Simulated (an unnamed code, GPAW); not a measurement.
# Ballistic transport through stilbene-4,4'-dithiol between two Pd chains, from relaxation to T(E), part 5 of 5

Aim: the conductance of stilbene-4,4'-dithiol between two Pd chains after relaxation, and whether geometry, basis or functional moves it most.

GPAW 26.7.0 and the unnamed code; unnamed-code plane waves; relaxation of the junction with the lead ends held; PAW set soft_1 (the session's first sound run).

So far, transmission at the Fermi level (one spin): step 4 (GPAW, dzp, PBE, GPAW) 0.0564; step 5 (basis szp(dzp), PBE, GPAW) 0.156; step 6 (basis sz(dzp), PBE, GPAW) 0.354; step 7 (RPBE) 0.0641; step 8 (the structure as built: geometry = "as built", PBE, GPAW) 0.654.

## 11. A varied run

One more run, with changed settings.

This step: GPAW LCAO, PAW setups; Landauer transmission from Green's functions with principal layers (ASE), zero bias (GPAW 26.7.0).

run.py

```python
import json
import numpy as np
from ase import Atoms
from ase.transport.calculators import TransportCalculator
from gpaw import GPAW, FermiDirac
from gpaw.lcao.tools import get_lcao_hamiltonian
from scipy.linalg import eigh

# The junction with lead layers at both ends, along the third cell vector
device = Atoms(
    ['Pd', 'Pd', 'Pd', 'Pd', 'Pd', 'Pd', 'Pd', 'Pd', 'S', 'H', 'C', 'C', 'H', 'C', 'C', 'H', 'C', 'C', 'H', 'C', 'H', 'H', 'C', 'H', 'C', 'C', 'H', 'C', 'C', 'H', 'C', 'C', 'H', 'S', 'Pd', 'Pd', 'Pd', 'Pd', 'Pd', 'Pd', 'Pd', 'Pd'],
    positions=[
        [6.70772, 5.42736, 1.25000],
        [6.70772, 5.42736, 3.75000],
        [6.70772, 5.42736, 6.25000],
        [6.70772, 5.42736, 8.75000],
        [6.70772, 5.42736, 11.25000],
        [6.70772, 5.42736, 13.75000],
        [5.91289, 5.19952, 16.11190],
        [7.06730, 5.39688, 18.41784],
        [5.35298, 5.30905, 19.80058],
        [7.90056, 5.32819, 21.45637],
        [5.73120, 5.29687, 21.50086],
        [7.01989, 5.31156, 22.09963],
        [3.60818, 5.25811, 21.94671],
        [4.61023, 5.27205, 22.37629],
        [7.17332, 5.30601, 23.47559],
        [8.18467, 5.31997, 23.88396],
        [4.77423, 5.26759, 23.74654],
        [6.05701, 5.28548, 24.36010],
        [3.88918, 5.25056, 24.38583],
        [6.13077, 5.28351, 25.80062],
        [8.22776, 5.29423, 26.10099],
        [5.15484, 5.27326, 26.29576],
        [7.25192, 5.29013, 26.59644],
        [9.49512, 5.29304, 28.00840],
        [7.32685, 5.29205, 28.03689],
        [8.61074, 5.29521, 28.64879],
        [5.19945, 5.28909, 28.51600],
        [6.21161, 5.29328, 28.92283],
        [8.77604, 5.30167, 30.01886],
        [9.77895, 5.30450, 30.44693],
        [6.36648, 5.30056, 30.29875],
        [7.65608, 5.30676, 30.89583],
        [5.48641, 5.30049, 30.94305],
        [8.03762, 5.32500, 32.59566],
        [6.32518, 5.39572, 33.98193],
        [7.48879, 5.19194, 36.28191],
        [6.70772, 5.42736, 38.64687],
        [6.70772, 5.42736, 41.14687],
        [6.70772, 5.42736, 43.64687],
        [6.70772, 5.42736, 46.14687],
        [6.70772, 5.42736, 48.64687],
        [6.70772, 5.42736, 51.14687]],
    cell=[[13.41543, 0.0, 0.0], [0.0, 10.85473, 0.0], [0.0, 0.0, 52.39687]],
    pbc=True)

# One principal layer of the lead: the first 5 atoms of the device
lead = Atoms(
    ['Pd', 'Pd', 'Pd', 'Pd', 'Pd'],
    positions=[
        [6.70772, 5.42736, 1.25000],
        [6.70772, 5.42736, 3.75000],
        [6.70772, 5.42736, 6.25000],
        [6.70772, 5.42736, 8.75000],
        [6.70772, 5.42736, 11.25000]],
    cell=[[13.41543, 0.0, 0.0], [0.0, 10.85473, 0.0], [0.0, 0.0, 12.5]],
    pbc=True)

settings = dict(mode='lcao', basis='dzp', xc='PBE', h=0.2,
                occupations=FermiDirac(0.1), maxiter=10,
                mixer=dict(beta=0.1, nmaxold=8, weight=100.0),
                convergence=dict(density=0.0001))
energies = np.arange(-2, 2 + 1e-9, 0.025)
eta = 0.0001
n1, n2 = 1, 1
# k and -k transmit alike, so half of the mesh across the current serves
mesh = [(i, j) for i in range(n1) for j in range(n2) if (i, j) <= (-i % n1, -j % n2)]
weights = np.array([1 if (i, j) == (-i % n1, -j % n2) else 2 for i, j in mesh]) / (n1 * n2)


def ground_state(atoms, size, txt):
    atoms.calc = GPAW(kpts={'size': size, 'gamma': True}, symmetry={'tolerance': 1e-3}, txt=txt, **settings)
    atoms.get_potential_energy()
    return atoms.calc.get_fermi_level()


def blocks(atoms, fermi, points, nz, cells):
    """H - E_F S and S between cell 0 and the cells above it, at each point across the current."""
    kz = np.arange(nz) / nz
    calc = atoms.calc.fixed_density(kpts=[(*k, z) for k in points for z in kz], symmetry='off', txt=None)
    H, S = get_lcao_hamiltonian(calc)
    H = (H - fermi * S).reshape(len(H), len(points), nz, *S.shape[1:])
    S = S.reshape(H.shape[1:])
    phases = [np.exp(-2j * np.pi * kz * R) / nz for R in cells]
    return [(np.einsum('skzij,z->ksij', H, p), np.einsum('kzij,z->kij', S, p)) for p in phases]


def pair(a, b):
    return np.block([[a, b], [b.T.conj(), a]])


def count_channels(h, s, cells, nk=240):
    """Half the number of times that the lead's bands cross each energy, unfolded to its shortest repeat."""
    b = len(h) // cells
    bands = []
    for k in (np.arange(nk + 1) + 0.5) / nk:
        hk, sk = h[:b, :b].copy(), s[:b, :b].copy()
        for R in range(1, cells):
            phase, block = np.exp(2j * np.pi * k * R), slice(R * b, (R + 1) * b)
            hk += h[:b, block] * phase + (h[:b, block] * phase).T.conj()
            sk += s[:b, block] * phase + (s[:b, block] * phase).T.conj()
        w, u = eigh(sk)
        x = u[:, w > 1e-5] / w[w > 1e-5]**0.5  # drop near-dependent combinations
        bands.append(np.r_[eigh(x.T.conj() @ hk @ x, eigvals_only=True), [1e9] * (w <= 1e-5).sum()])
    below = np.array(bands)[:, :, None] < energies
    return (below[1:] != below[:-1]).sum((0, 1)) / 2


fermi_lead = ground_state(lead, (1, 1, 9), 'lead.txt')
fermi_device = ground_state(device, (1, 1, 2), 'device.txt')
T, channels, eigen, tail, misfit, shifts = [], [], [], 0.0, 0.0, []
for first in range(0, len(mesh), 62):
    points = [(i / n1, j / n2) for i, j in mesh[first:first + 62]]
    (H0k, S0k), (H1k, S1k), (H2k, _) = blocks(lead, fermi_lead, points, 5, range(3))
    [(Hk, Sk)] = blocks(device, fermi_device, points, 2, [0])
    tail = max(tail, abs(H2k).max())
    for H0, S0, H1, S1, H, S in zip(H0k, S0k, H1k, S1k, Hk, Sk):
        n = len(S0)
        # Shift the lead onto the potential of the device's first layer
        shift = ((H[:, 0, 0] - H0[:, 0, 0]) / S0[0, 0]).real.mean()
        shifts.append(shift)
        misfit = max(misfit, abs(H[:, :n, :n] - H0 - shift * S0).max())
        Tk, Ck, Ek = [], [], []
        for s in range(len(H)):
            t = s % len(H0)  # a lead without moments serves both spins
            h1, s1 = pair(H0[t] + shift * S0, H1[t] + shift * S1), pair(S0, S1)
            leads = dict(h1=h1, s1=s1, energies=energies, eta=eta, eta1=eta, eta2=eta)
            calc = TransportCalculator(h=H[s], s=S, eigenchannels=3, **leads)
            Tk.append(calc.get_transmission())
            Ek.append(np.sort(calc.eigenchannels_ne, axis=0)[::-1])
            Ck.append(count_channels(h1, s1, 10))
        T.append(Tk)
        channels.append(Ck)
        eigen.append(Ek)
T, channels = np.array(T), np.array(channels)
mean, open_channels = np.einsum('kse,k->se', T, weights), np.einsum('kse,k->se', channels, weights)

print(f'basis functions: device {len(S)}, principal layer {n}')
print(f'Fermi level: lead {fermi_lead:.4f} eV, device {fermi_device:.4f} eV; lead shifted by {np.mean(shifts):.4f} eV')
print(f'largest coupling past the next layer {tail:.2e} eV, largest misfit of the first layer {misfit:.3f} eV')
print('  E-E_F (eV)   ' + 'T (one spin)  channels')
for e, t, c in zip(energies, mean.T, open_channels.T):
    print(f'{e:10.3f}  ', *[f'{x:11.4e}' for x in t], *[f'{x:9.4f}' for x in c])

kT = 8.617333e-5 * 300
fine = np.linspace(energies[0], energies[-1], 4001)
both = np.exp(np.interp(fine, energies, np.log(np.maximum(mean.sum(0) * 2 / len(mean), 1e-30))))
fermi = lambda mu: 1 / (1 + np.exp(np.clip((fine - mu) / kT, -200, 200)))
slope = fermi(0) * (1 - fermi(0)) / kT
G = np.trapezoid(both * slope, fine) / 2
seebeck = -np.trapezoid(both * slope * fine, fine) / (2 * G * 300) * 1e6
print(f'conductance at 300 K: {G:.5g} G0 a cell; thermopower {seebeck:.4g} uV/K')
bias = [0.1, 0.2, 0.5, 1.0, 1.5, 2.0]
current = [38.74 * np.trapezoid(both * (fermi(V / 2) - fermi(-V / 2)), fine) for V in bias]
for V, I in zip(bias, current):
    print(f'current from the zero-bias T(E) at {V} V: {I:.5g} uA')
zero = abs(energies).argmin()
json.dump(dict(energies=energies.tolist(), T=mean.tolist(), channels=open_channels.tolist(), G=G, seebeck=seebeck,
               bias=bias, current=current, tail=tail, misfit=misfit, shift=np.mean(shifts), n_device=len(S), n_lead=n,
               fermi=[fermi_lead, fermi_device], energy=device.get_potential_energy(),
               moments=device.get_magnetic_moments().tolist(), mesh=mesh, weights=weights.tolist(),
               T_k=T[:, :, zero].tolist(), eigen=np.array(eigen[0]).tolist()), open('result.json', 'w'))
```

The run is started by

```bash
$ OMP_NUM_THREADS=1 OPENBLAS_NUM_THREADS=1 python run.py
```

Numbers of over 12 decimals in the logs are rounded to 6 here.

The program printed:

```text
gpaw.KohnShamConvergenceError
```

No converged result was reached; the numbers in the log don't describe the system.

The fault put into the input: too few SCF iterations (maxiter = 10).

## 12. What came out

```yaml
conductance: 0.113 G₀
transmission_at_the_fermi_level_mean_of_the_spins: 0.0564
```

What this shows: In the dzp basis the junction conducts 0.113 G₀ at 300 K, with T = 0.0564 a spin at the Fermi level; the sz basis reaches that conductance within 10 %. Relaxation moved atoms by up to 2.0 Å and took the conductance from 0.635 to 0.113 G₀, as a ratio a larger change than the step from dzp to the minimal basis. The conductance differs from T at the Fermi level because it averages T(E) over the thermal window, about 0.09 eV wide, in which T changes. At the Fermi level one eigenchannel carries the current (0.056). Measured against the first run (dzp), the nearest curve is that of dzp-RPBE (r.m.s. 0.045) and the farthest that of asbuilt (0.46). Moves of this size go well beyond a change of bond lengths: the free chain atoms or the scatterer took up a new arrangement, and the name in the title describes the start. The leads kept an estimated spacing and the cell its length, so the junction may be under some tension or compression. The run had no spin polarisation, so a magnetic state, which chains and small molecules with open shells often have, wasn't tested. Semilocal functionals put molecular levels too near the Fermi level, so such conductances usually come out too high, and chain electrodes have a sharper density of states than real ones. Energies count from the junction cell's Fermi level; in the run with T = 0.0564 there, the aligned lead's own level lies at -0.0035 eV, where T interpolates to 0.0530; the finite cell leaves the answer open by at least that much. An evenly spaced straight chain is an idealisation: free chains tend to dimerise, zigzag or, where a band edge lies near the Fermi level, turn magnetic. The currents use the zero-bias T(E) throughout, which holds only while the bias is small against the distance to the nearest feature. Within about eight thermal energies of the Fermi level ln T(E) bends sharply from one computed energy to the next, or the lead's channel count changes, so the thermal averages, above all the thermopower, rest on an interpolation that may be rough.

[Logs are printed without paths, hosts, clocks, repeated set-up lines and the standing remarks that a program may print on its own settings, such as how far it seeks lower states.]

[Hosts, paths, dates, database ids (printed as entryN), source tags and the programs' standing remarks are cut or masked in the printed files.]
